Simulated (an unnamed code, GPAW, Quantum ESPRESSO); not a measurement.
# Zr3Ti5H8 (Ti on 62 % of the Zr sites, one arrangement): spectral function in the small cell's zone, part 6 of 7

Wanted: the spectral function A(k,E) of Zr3Ti5H8 (Ti on 62 % of the Zr sites, one arrangement) along the parent's path.

unnamed code, Quantum ESPRESSO 7.5 and GPAW 26.7.0; DFT, PBEsol, plane-wave PAW, default files, scalar-relativistic (the session's first sound run).

So far. Step 3 (Unfolding onto the small cell): The largest force component on a free atom is 0.008 eV/Å, so the atoms are at rest for these settings too. At the Fermi level the DOS is 8.95 states/eV a cell, and on the broadened curves Ti 3d holds 64 % of the total there. Step 4 (Quantum ESPRESSO: self-consistent run): The run ends at a pressure of -1.48 GPa, with forces up to 0.014 eV/Å.

The structure was built from a prototype and need not be the compound's stable phase.

### 7. GPAW, plane waves

This step: DFT, PBEsol, PAW datasets of GPAW, plane waves, scalar-relativistic (GPAW 26.7.0).

GPAW, with its own PAW datasets and plane waves, is a further check on the main run's cell.

Contents of run.py:

```python
import json
import numpy as np
from ase import Atoms
from ase.parallel import paropen
from gpaw import GPAW, PW, FermiDirac, Mixer, MixerDif, setup_paths

setup_paths.insert(0, '.')
atoms = Atoms(['Ti', 'Ti', 'Ti', 'Zr', 'Ti', 'Ti', 'Zr', 'Zr', 'H', 'H', 'H', 'H', 'H', 'H', 'H', 'H'],
              cell=[[6.11646, 0.0, 0.0], [0.0, 6.11646, 0.0], [-3.05823, -3.05823, 4.710588]],
              scaled_positions=[[0.5, 0.25, 0.5], [0.5, 0.75, 0.5], [0.0, 0.25, 0.5], [0.0, 0.75, 0.5], [0.0, 0.25, 0.0], [0.0, 0.75, 0.0], [0.5, 0.25, 0.0], [0.5, 0.75, 0.0], [0.125069, 0.125143, 0.250286], [0.133172, 0.619602, 0.239203], [0.637122, 0.137168, 0.274336], [0.616685, 0.631426, 0.262852], [0.362878, 0.362832, 0.725664], [0.383315, 0.868574, 0.737148], [0.874931, 0.374857, 0.749714], [0.866828, 0.880398, 0.760797]],
              pbc=(True, True, True))
params = dict(mode=PW(500),
              xc='PBEsol',
              kpts={'size': (6, 6, 6), 'gamma': True},
              occupations=FermiDirac(0.05),
              nbands=-18,
              maxiter=200,
              txt='gs.txt')
atoms.calc = calc = GPAW(**params)
atoms.get_potential_energy()
ef = calc.get_fermi_level()
nk, ns = len(calc.get_ibz_k_points()), calc.get_number_of_spins()
out = dict(free=atoms.get_potential_energy(force_consistent=True), ef=ef, nel=calc.get_number_of_electrons(), cell=atoms.cell[:], frac=atoms.get_scaled_positions(wrap=False),
           eig=[[calc.get_eigenvalues(k, s) for k in range(nk)] for s in range(ns)], forces=atoms.get_forces(apply_constraint=False))
out['site_potential'] = calc.get_atomic_electrostatic_potentials()
dos = calc.dos(shift_fermi_level=False)
e = ef + np.arange(-30, 12, 0.05)
out['e'], out['dos'] = e - ef, dos.raw_dos(e, width=0.1)
kpts = [[0.0, 0.0, 0.0], [0.0, 0.125, -0.0625], [0.0, 0.25, -0.125], [0.0, 0.375, -0.1875], ..., [-0.125, 0.0, -0.4375]]  # list cut here
bands = calc.fixed_density(kpts=kpts, symmetry='off', txt='bands.txt', convergence={'bands': -4})
out['band_e'] = [[bands.get_eigenvalues(k, s) for k in range(len(kpts))] for s in range(ns)]
bands.write('bands.gpw', mode='all')
with paropen('out.json', 'w') as f:
    json.dump(out, f, default=lambda a: a.tolist())
```

Started as:

```console
> gpaw-setup -f PBEsol Ti > setup.log
> gpaw-setup -f PBEsol Zr > setup.log
> gpaw-setup -f PBEsol H > setup.log
> OMP_NUM_THREADS=1 mpirun -n 4 gpaw python run.py > run.log
```

Numbers of over 12 decimals in the logs are rounded to 6 here.

Output:

```text
__  _  _
 | _ |_)|_||  |
 |__||  | ||/\| - 26.7.0

units:  Angstrom and eV
cores:  4
OpenMP: True

Versions:

Paths:

Git-hashes:

OMP_NUM_THREADS: 1

Environment variables:
  GPAW_CPUPY:          False
  GPAW_DEBUG:          False
  GPAW_MPI_BACKEND:    cgpaw
  GPAW_MPI_OPTIONS:    None
  GPAW_NO_C_EXTENSION: False
  GPAW_NO_GPU_MPI:     False
  GPAW_TRACE:          False
  GPAW_USE_GPUS:       False

Input parameters:
  mode=PW(ecut=500.0),
  kpts=MonkhorstPack(size=(6, 6, 6), gamma=True),
  maxiter=200,
  nbands=-18,
  occupations=Occupations(name='fermi-dirac', width=0.05, fixmagmom=False),
  xc=XC(name='PBEsol')

Diagonalizing LCAO Hamiltonian
Converting LCAO to pw mode

                    H
             H
         ZrH    TiH
             H      H
       Ti    TiTi    Zr
           H      H
            Ti     Zr

Atoms  # Å, Bohr magnetons
|    | symbol |         x |         y |        z |    initial magnetic moments |
|----|--------|-----------|-----------|----------|-----------------------------|
|  0 |     Ti |  1.529115 |  0.000000 | 2.355294 | ( 0.0000,  0.0000,  0.0000) |
|  1 |     Ti |  1.529115 |  3.058230 | 2.355294 | ( 0.0000,  0.0000,  0.0000) |
|  2 |     Ti | -1.529115 |  0.000000 | 2.355294 | ( 0.0000,  0.0000,  0.0000) |
|  3 |     Zr | -1.529115 |  3.058230 | 2.355294 | ( 0.0000,  0.0000,  0.0000) |
|  4 |     Ti |  0.000000 |  1.529115 | 0.000000 | ( 0.0000,  0.0000,  0.0000) |
|  5 |     Ti |  0.000000 |  4.587345 | 0.000000 | ( 0.0000,  0.0000,  0.0000) |
|  6 |     Zr |  3.058230 |  1.529115 | 0.000000 | ( 0.0000,  0.0000,  0.0000) |
|  7 |     Zr |  3.058230 |  4.587345 | 0.000000 | ( 0.0000,  0.0000,  0.0000) |
|  8 |      H | -0.000453 |  0.000000 | 1.178994 | ( 0.0000,  0.0000,  0.0000) |
|  9 |      H |  0.083003 |  3.058233 | 1.126787 | ( 0.0000,  0.0000,  0.0000) |
| 10 |      H |  3.057949 | -0.000000 | 1.292284 | ( 0.0000,  0.0000,  0.0000) |
| 11 |      H |  2.968067 |  3.058230 | 1.238187 | ( 0.0000,  0.0000,  0.0000) |
| 12 |      H |  0.000281 | -0.000000 | 3.418304 | ( 0.0000,  0.0000,  0.0000) |
| 13 |      H |  0.090163 |  3.058230 | 3.472401 | ( 0.0000,  0.0000,  0.0000) |
| 14 |      H |  3.058683 |  0.000000 | 3.531594 | ( 0.0000,  0.0000,  0.0000) |
| 15 |      H |  2.975227 |  3.058227 | 3.583801 | ( 0.0000,  0.0000,  0.0000) |

Unit cell  # Å
| periodic |         x |         y |        z |  lengths |     angles |
|----------|-----------|-----------|----------|----------|------------|
|      yes |  6.116460 |  0.000000 | 0.000000 | 6.116460 | 118.569667 |
|      yes |  0.000000 |  6.116460 | 0.000000 | 6.116460 | 118.569667 |
|      yes | -3.058230 | -3.058230 | 4.710588 | 6.394934 |  90.000000 |

Number of symmetries: 1
Symmetry operations  # r_c * U_cc + t_c -> r_c
|   | kind |            matrix            |
|---|------|------------------------------|
| 0 |  E   |  1, 0, 0,  0, 1, 0,  0, 0, 1 |

BZ-sampling:
  Number of BZ points: 216
  Number of IBZ points: 112

  Monkhorst-Pack size: [6, 6, 6]
  Monkhorst-Pack shift: [0.083333, 0.083333, 0.083333]

K-points  # in reciprocal-cell coordinates
|     |                                coordinates |     weight |
|-----|--------------------------------------------|------------|
|   0 | (  0.00000000,   0.00000000,   0.00000000) | 0.00462963 |
|   1 | (  0.00000000,   0.00000000,   0.16666667) | 0.00925926 |
|   2 | (  0.00000000,   0.00000000,   0.33333333) | 0.00925926 |
|   3 | (  0.00000000,   0.00000000,   0.50000000) | 0.00462963 |
|   4 | (  0.00000000,   0.16666667,  -0.33333333) | 0.00925926 |
|   5 | (  0.00000000,   0.16666667,  -0.16666667) | 0.00925926 |
|   6 | (  0.00000000,   0.16666667,   0.00000000) | 0.00925926 |
|   7 | (  0.00000000,   0.16666667,   0.16666667) | 0.00925926 |
|   8 | (  0.00000000,   0.16666667,   0.33333333) | 0.00925926 |
|   9 | (  0.00000000,   0.16666667,   0.50000000) | 0.00925926 |
| ... |                                            |            |
| 111 | (  0.50000000,   0.50000000,   0.50000000) | 0.00462963 |

Plane wave coefficients: 4521
Cutoff: 500.0 eV

Spin-components: 1 (collinear spins)
Bands:           70
Projectors:      72
Spin-degeneracy: 2
Datatype:        complex128

  Storage: CPU
  Wave functions: 567_114_240 bytes (141_778_560 per core)
  Projectors: 324_065_280 bytes (81_016_320 per core)

Parallelization:
  kpt:    4
  domain: 1
  band:   1

Density:
  Valence electrons: 104.0
  Components: 1
  Grid points: [32 32 35]
  Charge: 0.0  # |e|

Potential:
  Grid points: [32 32 35]

species:
  Ti:
    name:    Titanium
    Z:       22.0
    valence: 12
    core:    10
    charge:  0.0  # [|e|]
    compensation charges:
      type: gauss
      rc: 0.38  # [Å]
      lmax: 2
    cutoffs:
      filter: 2.23  # [Å]
      core: 1.02  # [Å]
    projectors
    | kind |    occ | energy [eV] | rcut [Å] |
    |------|--------|-------------|----------|
    |   3s |  2.000 |     -62.441 |    1.270 |
    |   4s |  2.000 |      -4.477 |    1.270 |
    |   3p |  6.000 |     -38.776 |    1.058 |
    |   4p |  0.000 |      -1.449 |    1.058 |
    |   3d |  2.000 |      -4.275 |    1.058 |
    |    d |        |      22.937 |    1.058 |

    Using partial waves for Ti as LCAO basis

  Zr:
    name:    Zirconium
    Z:       40.0
    valence: 12
    core:    28
    charge:  0.0  # [|e|]
    compensation charges:
      type: gauss
      rc: 0.40  # [Å]
      lmax: 2
    cutoffs:
      filter: 2.39  # [Å]
      core: 1.59  # [Å]
    projectors
    | kind |    occ | energy [eV] | rcut [Å] |
    |------|--------|-------------|----------|
    |   4s |  2.000 |     -54.429 |    1.323 |
    |   5s |  2.000 |      -4.463 |    1.323 |
    |   4p |  6.000 |     -32.434 |    1.334 |
    |   5p |  0.000 |      -1.454 |    1.334 |
    |   4d |  2.000 |      -3.613 |    1.244 |
    |    d |        |      23.598 |    1.244 |

    Using partial waves for Zr as LCAO basis

  H:
    name:    Hydrogen
    Z:       1.0
    valence: 1
    core:    0
    charge:  0.0  # [|e|]
    compensation charges:
      type: gauss
      rc: 0.15  # [Å]
      lmax: 2
    cutoffs:
      filter: 0.85  # [Å]
      core: 0.53  # [Å]
    projectors
    | kind |    occ | energy [eV] | rcut [Å] |
    |------|--------|-------------|----------|
    |   1s |  1.000 |      -6.334 |    0.476 |
    |    s |        |      20.878 |    0.476 |
    |    p |        |       0.000 |    0.476 |

    Using partial waves for H as LCAO basis

Reference energy: -409600.246183  # eV

eigensolver:
  PPCG
  Converge bands: occupied
  niter=2

density mixing:
  MSR1-Mixer
  Pratt-step length: 0.05
  Maximum mixing coefficient: 0.75
  Old densities: 10
  SVD Regularization: 0.005
  Good broyden scale: 1.0
  Trust region scale: 1.0
  Backstep threshold: 4.0
  History deletion threshold: 6.0
  Fourier metric: weight=20.0, sigma=0.015

occupation numbers:
  Fermi-Dirac:
    width: 0.0500  # eV

poisson solver:
  ecut: 4000.0  # eV

xc functional:
  name: PBEsol with 2 nearest neighbor stencil

convergence criteria:
- Maximum [total energy] change in last 3 cyles: 0.0005 eV / valence electron
- Maximum integral of absolute [dens]ity change: 0.0001 electrons / valence electron
- Maximum integral of absolute [eigenst]ate change: 4e-08 eV^2 / valence electron
maximum number of iterations: 200

SCF iterations
|iter     |      energy | eigst |  dens |
|---------|-------------|-------|-------|
|iter:   1|  -98.248722 | +0.37 |       |
|iter:   2|  -97.176543 | -1.09 | -1.13 |
|iter:   3|  -94.845956 | -0.09 | -1.17 |
|iter:   4|  -94.779758 | -0.29 | -1.24 |
|iter:   5|  -93.434469 | -0.77 | -1.26 |
|iter:   6|  -93.233067 | -1.48 | -1.66 |
|iter:   7|  -93.293255 | -2.02 | -1.99 |
|iter:   8|  -93.224044 | -2.41 | -1.96 |
|iter:   9|  -93.234347 | -2.93 | -2.47 |
|iter:  10|  -93.226435c| -3.26 | -2.42 |
|iter:  11|  -93.226906c| -3.80 | -2.83 |
|iter:  12|  -93.226798c| -4.59 | -3.21 |
|iter:  13|  -93.226743c| -5.06 | -3.49 |
|iter:  14|  -93.226765c| -5.56 | -3.94 |
|iter:  15|  -93.226742c| -5.92 | -3.78 |
|iter:  16|  -93.226744c| -6.81 | -4.41c|
|iter:  17|  -93.226746c| -7.26 | -4.78c|
|iter:  18|  -93.226745c| -7.62c| -4.71c|

Converged in 18 steps
Energy contributions relative to reference atoms: (reference = -409600.246183)

Energy contributions:
  Kinetic:          69.710074
  Coulomb:         -75.126026
  Zero:              0.871969
  External:          0.000000
  Xc:              -88.645228
  Entropy:          -0.075067
  Spinorbit:         0.000000
  ----------------------------
  Free energy:     -93.264278
  Extrapolated:    -93.226745

dipole moment: (-39.037102, 42.553156, -64.441863)  # |e|*Ang

Fermi level: 8.077
Eigenvalues  # (at kpt = [0.000, 0.000, 0.000])
| band index |      eig [eV] | occ [0-2] |
|------------|---------------|-----------|
|          0 |       -48.722 |     2.000 |
|        ... |               |           |
|         41 |         5.321 |     2.000 |
|         42 |         5.371 |     2.000 |
|         43 |         5.438 |     2.000 |
|         44 |         5.537 |     2.000 |
|         45 |         5.615 |     2.000 |
|         46 |         6.488 |     2.000 |
|         47 |         7.912 |     1.929 |
|         48 |         7.941 |     1.876 |
|         49 |         8.099 |     0.783 |
|         50 |         8.264 |     0.047 |
|         51 |         8.305 |     0.021 |
|         52 |         8.308 |     0.019 |
|         53 |         8.460 |     0.001 |
|         54 |         8.570 |     0.000 |
|         55 |         8.572 |     0.000 |
|         56 |         8.649 |     0.000 |
|        ... |               |           |
|         69 |        11.128 |     0.000 |

No gap
No difference between direct/indirect transitions

Forces  # eV/Ang
|        x |        y |        z |
|----------|----------|----------|
| -0.00000 |  0.00000 |  0.00000 |  # Ti   0
| -0.00000 | -0.00000 | -0.00000 |  # Ti   1
| -0.00000 | -0.00000 | -0.00000 |  # Ti   2
| -0.00000 |  0.00000 |  0.00000 |  # Zr   3
| -0.00000 |  0.00000 |  0.00000 |  # Ti   4
|  0.00000 | -0.00000 |  0.00000 |  # Ti   5
| -0.00000 | -0.00000 |  0.00000 |  # Zr   6
|  0.00000 |  0.00000 |  0.00000 |  # Zr   7
| -0.00069 |  0.00004 | -0.00024 |  # H    8
| -0.00907 |  0.00003 |  0.00696 |  # H    9
| -0.00017 |  0.00003 | -0.03948 |  # H   10
|  0.03400 |  0.00001 | -0.02729 |  # H   11
|  0.00017 | -0.00003 |  0.03948 |  # H   12
| -0.03400 | -0.00001 |  0.02729 |  # H   13
|  0.00069 | -0.00004 |  0.00024 |  # H   14
|  0.00907 | -0.00003 | -0.00696 |  # H   15

```

Hardware: 4 MPI ranks of Arm Neoverse V2, shared host.

This step gave:

```yaml
free_energy: -93.2643 eV
fermi_energy: 8.077 eV
dos_at_the_fermi_level: 8.539 states/eV/cell
```

A(k,E), total over k along the path and E. Zero: Fermi level.

Ten even steps from '_' (0.01 eV⁻¹) to '@' (3.81 eV⁻¹), each cell a mean:
```
::--++++====++**--::__::++::------..::--==++::________..::::
::....==%%%%##::::______::++==::::--==##**++--______..==++**
::::==--....____..______::**##==::==%%::::--++++====++==..__
##%%**==..____::..__________::%%##++::......::**@@%%##::____
==--------====::____________--::====--##%%%%%%%%%%@@--::==++
______..**%%##..__________::..______........==--....++..====
______..::..::**--______----________..::--==..______::##::__
____..--______::========++**--______--****==::______..++**==
__..++==========--::__--==..++--__::--______::::__..--__::++
++**::__________--****++..____==++++__________..==--________
--..________________::__________--..________________________
==..________________..__________==..________________________
__--..____________......______--__::____________..::________
____::::__________......____--..______________::::..::::____
______..::::::__....__....::..______::______....______::----
______....____--==______==..________________::________....::
__________..::--..------::..________::____::..__________::::
________..----..__________..__________..::::__________::____
______..::________________::__________****--..______::______
______::____________________::______..______::------________
____::______________________....____..______________________
..--..________________________::..::..______________________
```
Columns: k along the path (Å⁻¹) from 0 to 6.23 (not evenly spaced); rows upwards: E (eV) from -8.7 to 2.11.

Peaks of A(k,E) at the labelled points: for each region the eleven nearest the zero at most, each over 6 % of that point's highest, and the highest may be left out; weight and spread sum the levels within three half widths or 0.3 eV, so near peaks share levels. Peaks of the spectral function, the first 40 of 52 rows:

```tsv
point	weight on	E (eV)	A (1/eV)	weight near the peak	rms spread of levels (eV)
Γ	total	-3.58	3.917	0.981	0.02
Γ	total	-2.94	2.731	1.284	0.113
Γ	total	-2.72	3.182	1.964	0.194
Γ	total	-2.46	3.043	1.397	0.131
Γ	total	0.02	4.083	1.002	0.029
Γ	total	0.58	5.796	1.926	0.057
Γ	total	1.7	3.749	0.918	0
X	total	-6.6	3.885	0.976	0.002
X	total	-5.86	1.67	0.406	0
X	total	-4.94	2.398	0.598	0.002
X	total	-2.1	3.923	1.003	0.017
X	total	-0.64	4.756	2.062	0.09
X	total	-0.48	5.041	2.09	0.098
X	total	-0.18	3.971	1.036	0.071
X	total	1.22	2.423	1.455	0.13
X	total	1.5	6.603	2.17	0.124
X	total	1.82	3.31	1.43	0.141
M	total	-7.58	0.615	0.152	0
M	total	-6.04	3.307	0.836	0
M	total	-4.64	1.555	0.463	0.095
M	total	-4.4	0.582	0.463	0.095
M	total	-3.78	2.206	0.544	0.022
M	total	-2.94	2.175	0.976	0.099
M	total	-2.64	4.977	1.624	0.06
M	total	-1.58	3.857	0.969	0
Z	total	-7.02	5.643	1.949	0.05
Z	total	-6.98	5.615	1.949	0.05
Z	total	-1.48	5.174	1.946	0.062
Z	total	-1.4	5.106	1.946	0.061
Z	total	-0.62	0.456	0.09	0.096
Z	total	0.04	7.462	1.948	0.022
Z	total	1.26	5.054	1.673	0.097
Z	total	1.52	1.97	2.015	0.21
Z	total	1.7	3.71	1.221	0.09
R	total	-6.04	0.488	0.118	0
R	total	-4.64	1.069	0.599	0.115
R	total	-4.4	1.622	0.599	0.115
R	total	-3.78	1.619	0.395	0.011
R	total	-2.54	3.864	0.985	0.024
R	total	-0.16	4.354	0.993	0.014
```

The DOS has structure finer than the step of the table below, so its rows give means over 0.25 eV, whole bins alone (the curve runs from -10.1 to 1.45 eV). Peaks (eV: height): -6.850: 5.51, -5.950: 7.61, -5.050: 7.73, -1.950: 11.3, -0.350: 10.8, 1.250: 14.3.

The DOS by E, zero at the Fermi level; means over each step:

```tsv
E (eV)	DOS (states/eV/cell)
-9.25	5.0e-5
-9.00	0.0183
-8.75	0.326
-8.50	0.517
-8.25	1.13
-8.00	0.818
-7.75	1.91
-7.50	2.03
-7.25	4.60
-7.00	4.78
-6.75	4.51
-6.50	3.10
-6.25	2.60
-6.00	5.54
-5.75	5.13
-5.50	4.49
-5.25	6.12
-5.00	7.29
-4.75	4.97
-4.50	2.37
-4.25	0.940
-4.00	0.627
-3.75	0.158
-3.50	0.0261
-3.25	0.00155
-3.00	0.0492
-2.75	0.666
-2.50	2.74
-2.25	6.89
-2.00	10.7
-1.75	10.7
-1.50	10.6
-1.25	10.6
-1.00	10.5
-0.75	8.79
-0.50	9.00
-0.25	10.0
0.00	9.52
0.25	11.4
0.50	12.5
0.75	11.9
1.00	12.3
1.25	13.5
```

Levels are drawn here with a half width of 0.08 eV, so heights of A(k,E) don't compare between steps with other widths.

### 8. The programs side by side

Each program ran the same cell and functional with its own potentials and basis. Levels are from each run's zero of energy.

```tsv
quantity	unnamed code	QE	GPAW
level at Γ (eV)	0.02	0.02	0.02
level at Γ (eV)	0.57	0.57	0.57
level at Γ (eV)	0.64	0.64	0.64
level at Γ (eV)	1.70	1.70	1.70
level at X (eV)	-0.64	-0.64	-0.64
level at X (eV)	-0.48	-0.48	-0.48
level at X (eV)	-0.18	-0.18	-0.18
level at X (eV)	1.50	1.50	1.49
level at M (eV)	-3.77	-3.77	-3.77
level at M (eV)	-2.76	-2.76	-2.75
level at M (eV)	-2.64	-2.64	-2.64
level at M (eV)	-1.59	-1.59	-1.59
```

[end of part 6 of 7]

[Logs are printed without paths, hosts, clocks, repeated set-up lines and the standing remarks that a program may print on its own settings, such as how far it seeks lower states.]

[Hosts, paths, dates, database ids (printed as entryN), source tags and the programs' standing remarks are cut or masked in the printed files.]

[Maps of the electrostatic potential energy from the unnamed code leave out the sawtooth potential of an applied field or a dipole correction, so their vacuum need not be flat; work functions include it.]
